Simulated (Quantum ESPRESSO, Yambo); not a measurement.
An input for Yambo 5.3.0 (BaS (honeycomb monolayer)):

```
HF_and_locXC
gw0
dyson
ppa
em1d
rim_cut
rim_w
RandQpts= 3000000
RandGvec= 100 RL
CUTGeo= "slab z"
RandGvecW= 9 RL
EXXRLvcs= 40 Ry
VXCRLvcs= 160 Ry
Chimod= "HARTREE"
% BndsRnXp
 1 | 360 |
%
NGsBlkXp= 8 Ry
% LongDrXp
 1 | 1 | 0 |
%
% GbndRnge
 1 | 360 |
%
DysSolver= "n"
ExtendOut
PPAPntXp= 27.21138 eV
% QPkrange
 7 | 7 | 13 | 20 |
 1 | 1 | 13 | 20 |
%
```

```sh
OMP_NUM_THREADS=1 mpirun -n 4 yambo -F gw3.in -J gw3 -C gw3 > gw3.log
```

The stored states that it reads are on a 6×6×1 mesh. The cell holds 2 atoms: 1 Ba and 1 S. Cell: a = 5.127 Å, b = 5.127 Å, c = 14.000 Å, α = 90.0°, β = 90.0°, γ = 120.0°. Vacuum lies along c.

Question: Estimate wall time and host memory on 4 MPI ranks of Arm Neoverse V1, shared host.

It took 40 min; on shared hardware allow 20 min to 80 min. Peak host memory was 5.1 GiB.

The screening grows as filled bands × empty bands × pairs of k points, times the square of the screening basis for the matrix.

[Paths, hosts, dates, memory and timing lines, banners, echoed tables and standing remarks are left out of the program output.]

[Logs are printed without paths, hosts, clocks, repeated set-up lines and the standing remarks that a program may print on its own settings, such as how far it seeks lower states.]

[Runs of the session that timed out or met a known fault of the program may be left out.]

[Hosts, paths, dates, database ids (printed as entryN), source tags and the programs' standing remarks are cut or masked in the printed files.]

[This study's Quantum ESPRESSO runs used version 7.5.]
